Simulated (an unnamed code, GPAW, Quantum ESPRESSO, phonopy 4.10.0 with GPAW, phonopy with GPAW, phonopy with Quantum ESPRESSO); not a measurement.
# KZr (Pm-3m): converging finite-displacement phonons, part 3 of 3

Aim: how the phonons of KZr (Pm-3m) from displaced cells move with one setting.

Quantum ESPRESSO 7.5; DFT LDA, scalar-relativistic, plane waves, JTH PAW pseudopotentials (first level; the others are named where they enter).

So far, highest optical zone-centre mode (no LO-TO term) (cm⁻¹): 151 in steps 5, 10, 13, 16 and 19.

The structure was built from a prototype and need not be the compound's stable phase.

**21. Forces on displaced atoms, shift 0.2 Å**

Level of this step: DFT LDA, scalar-relativistic, plane waves, GPAW PAW setups (GPAW).

File forces.py:

```python
import os
import numpy as np
from ase.io import read, write
from gpaw import GPAW, PW, FermiDirac
from glob import glob
from ase.parallel import parprint, world

def calculator(label):
    return GPAW(mode=PW(500), xc='LDA', kpts={'size': (12, 12, 12), 'gamma': True}, occupations=FermiDirac(0.1),
                convergence={'forces': 1e-4, 'density': 1e-7}, maxiter=200, txt=label + '.txt')

forces = []
for name in sorted(glob('POSCAR-*')):
    atoms = read(name, format='vasp')
    atoms.calc = calculator(name.replace('POSCAR', 'disp'))
    forces.append(atoms.get_forces())
    parprint(name, 'energy', round(atoms.get_potential_energy(), 6), 'eV  largest force', round(float(abs(forces[-1]).max()), 5), 'eV/A', flush=True)
if world.rank == 0:
    np.save('forces.npy', np.array(forces))
```

File POSCAR:

```
K  Zr
 1.0000000000000000
     3.8907850999999987    0.0000000000000000    0.0000000000000000
     0.0000000000000000    3.8907850999999987    0.0000000000000000
     0.0000000000000000    0.0000000000000000    3.8907850999999987
 K   Zr 
   1   1
Direct
  0.0000000000000000  0.0000000000000000  0.0000000000000000
  0.5000000000000000  0.5000000000000000  0.5000000000000000
```

File displace.py:

```python
import phonopy
from phonopy.interface.calculator import read_crystal_structure, write_supercells_with_displacements

cell, info = read_crystal_structure('POSCAR', interface_mode='vasp')
ph = phonopy.Phonopy(cell, supercell_matrix=[1, 1, 1], primitive_matrix='P')
ph.generate_displacements(distance=0.2)
write_supercells_with_displacements('vasp', ph.supercell, ph.supercells_with_displacements)
ph.save('phonopy_disp.yaml')
print(len(ph.supercells_with_displacements), 'displaced supercells of', len(ph.supercell), 'atoms')
```

On the command line:

```bash
> python displace.py
> mpirun -n 2 gpaw python forces.py
```

The log of the run:

```text
POSCAR-001 energy -6.312753 eV  largest force 0.45526 eV/A
POSCAR-002 energy -6.312753 eV  largest force 0.45526 eV/A
```

The largest force component is 0.46 eV/Å.

**22. From forces to phonons, shift 0.2 Å**

File phonons.py:

```python
import numpy as np
import phonopy

ph = phonopy.load('phonopy_disp.yaml', produce_fc=False, is_nac=False)
f = np.load('forces.npy')
ph.forces = f - f.mean(axis=1, keepdims=True)
ph.produce_force_constants()
ph.symmetrize_force_constants()
ph.run_qpoints([[0, 0, 0]])
print('THz', np.round(ph.qpoints.frequencies[0], 3))
ph.set_irreps([0, 0, 0], degeneracy_tolerance=0.05)
ph.show_irreps()
```

On the command line:

```bash
> python phonons.py
```

The log of the run:

```text
THz [0.    0.    0.    4.509 4.509 4.509]

-------------------------------
  Irreducible representations
-------------------------------
q-point: [0. 0. 0.]
Point group: m-3m
Point group at q-point: m-3m

Original rotation matrices:

     1         2         3         4         5         6
 --------  --------  --------  --------  --------  --------
  1  0  0  -1  0  0   0 -1  0   0  1  0  -1  0  0   1  0  0
  0  1  0   0 -1  0   1  0  0  -1  0  0   0 -1  0   0  1  0
  0  0  1   0  0 -1   0  0  1   0  0 -1   0  0  1   0  0 -1

     7         8         9        10        11        12
 --------  --------  --------  --------  --------  --------
[...]
13        14        15        16        17        18
 --------  --------  --------  --------  --------  --------
[...]
37        38        39        40        41        42
[...]
43        44        45        46        47        48
[...]
Transformation matrix:

 1.000  0.000  0.000
 0.000  1.000  0.000
 0.000  0.000  1.000

Rotation matrices after transformation matrix:

[...]
C4        S4       C4^2       sgh       C2        sgd
[...]
C4^2       sgh       C2        sgd       C3        S6
[...]
C2        sgd       C3        S6        C4        S4
[...]
C3        S6        C2        sgd       C3        S6
[...]
C4        S4        C3        S6        C4        S4
[...]
C3        S6        C2        sgd       C3        S6
 --------  --------  --------  --------  --------  --------
[...]
C2        sgd       C3        S6        C4        S4
 --------  --------  --------  --------  --------  --------
[...]
0  0 -1   0  0  1   0  0 -1   0  0  1   0  0 -1   0  0  1
  0 -1  0   0  1  0  -1  0  0   1  0  0   0  1  0   0 -1  0

Character table:

  1 (  -0.000): T1u
    ( 3,   0.0) ( 3, 180.0) ( 1,   0.0) ( 1, 180.0) ( 1, 180.0) ( 1,   0.0)
    ( 1,   0.0) ( 1, 180.0) ( 1, 180.0) ( 1,   0.0) ( 1, 180.0) ( 1,   0.0)
    ( 1, 180.0) ( 1,   0.0) ( 1, 180.0) ( 1,   0.0) ( 0,   0.0) ( 0,   0.0)
[...]
4 (   4.509): T1u
[...]
( 0,   0.0) ( 0,   0.0) ( 1, 180.0) ( 1,   0.0) ( 0,   0.0) ( 0,   0.0)
    ( 1, 180.0) ( 1,   0.0) ( 0,   0.0) ( 0,   0.0) ( 1,   0.0) ( 1, 180.0)
```

The highest optical mode goes from 150.8 cm⁻¹ in the first run to 150.4 cm⁻¹ in the same cell.

**23. Side by side: Quantum ESPRESSO LDA JTH PAW 40 (own cell) and GPAW LDA 500, shift 0.2 A**

Modes are paired by rank here, not by symmetry.

Worked out from the results:

| Property | Result |
| --- | --- |
| root-mean-square difference | 0.46 cm⁻¹ |
| largest difference | 0.46 cm⁻¹ |

Mode numbers are those of the first run; the acoustic modes at Γ are left out. Frequencies side by side, by row:

```tsv
q (reciprocal lattice)	mode	Quantum ESPRESSO LDA JTH PAW 40 (own cell) (cm⁻¹)	GPAW LDA 500, shift 0.2 A (cm⁻¹)
0 0 0	4	150.8	150.4
0 0 0	5	150.8	150.4
0 0 0	6	150.8	150.4
```

The largest difference on the solved modes is 0.46 cm⁻¹, 0.30 % of the first level's highest frequency.

**24. The ladder**

Results are set side by side.

Optical modes at the zone centre, no LO-TO term. Levels:

```tsv
level	volume (Å³/atom)	highest (cm⁻¹)	median (cm⁻¹)	lowest optical (cm⁻¹)	imaginary modes
Quantum ESPRESSO LDA JTH PAW 40 (own cell)	29.45	150.8	150.8	150.8	0
GPAW LDA 500, shift 0.02 A	29.45	150.8	150.8	150.8	0
GPAW LDA 500, shift 0.001 A	29.45	150.8	150.8	150.8	0
GPAW LDA 500, shift 0.005 A	29.45	150.8	150.8	150.8	0
GPAW LDA 500, shift 0.05 A	29.45	150.8	150.8	150.8	0
GPAW LDA 500, shift 0.1 A	29.45	150.7	150.7	150.7	0
GPAW LDA 500, shift 0.2 A	29.45	150.4	150.4	150.4	0
```

The highest mode spans 150.4 to 150.8 cm⁻¹ over the rows.

**25. Outcome**

| Property | Result |
| --- | --- |
| space group after relaxation | Pm-3m |
| highest and lowest optical mode, Quantum ESPRESSO LDA JTH PAW 40 (own cell) | 151 and 151 cm⁻¹ |
| highest and lowest optical mode, GPAW LDA 500, shift 0.02 A | 151 and 151 cm⁻¹ |
| highest and lowest optical mode, GPAW LDA 500, shift 0.001 A | 151 and 151 cm⁻¹ |
| highest and lowest optical mode, GPAW LDA 500, shift 0.005 A | 151 and 151 cm⁻¹ |
| highest and lowest optical mode, GPAW LDA 500, shift 0.05 A | 151 and 151 cm⁻¹ |
| highest and lowest optical mode, GPAW LDA 500, shift 0.1 A | 151 and 151 cm⁻¹ |
| highest and lowest optical mode, GPAW LDA 500, shift 0.2 A | 150 and 150 cm⁻¹ |
| highest optical zone-centre mode (no LO-TO term) (first level) | 150.8 cm⁻¹ |

Beside shift 0.02 A, shift 0.001 A, shift 0.005 A, shift 0.05 A, shift 0.1 A and shift 0.2 A hold all modes within the tolerance of 2 cm⁻¹, so every setting tried is enough at that level. Against the plane-wave reference shift 0.02 A misses by 0.020 % of its highest frequency (root mean square), an offset that the series doesn't resolve (program, basis, potentials). With Quantum ESPRESSO LDA the optical modes of KZr at the zone centre lie at 151 cm⁻¹, so it is stable at Γ. No row of the table has an imaginary mode at the zone centre; other wavevectors were not solved. All members share one cell. Only the limit of small shifts gives harmonic frequencies; anharmonic terms grow as the square of the shift, soonest in soft modes. Linewidths and thermal expansion are left out. In a metal the frequencies hang on the k mesh and the smearing, most of all near Kohn anomalies. The runs are without spin polarisation, although the cell has an odd electron count or an open d or f shell, so a magnetic state was not tested. The unnamed code's run uses PAW files made for PBE under another functional. The structure is a hypothetical one, built on a prototype. The electrons are smeared by 0.1 eV in the forces, which acts like an electron temperature; in a metal or semimetal, modes can move by several per cent with it and with the k mesh.

[Host names and launcher messages were left out of these logs when they were recorded.]

[Logs are printed without paths, hosts, clocks, repeated set-up lines and the standing remarks that a program may print on its own settings, such as how far it seeks lower states.]

[Hosts, paths, dates, database ids (printed as entryN), source tags and the programs' standing remarks are cut or masked in the printed files.]
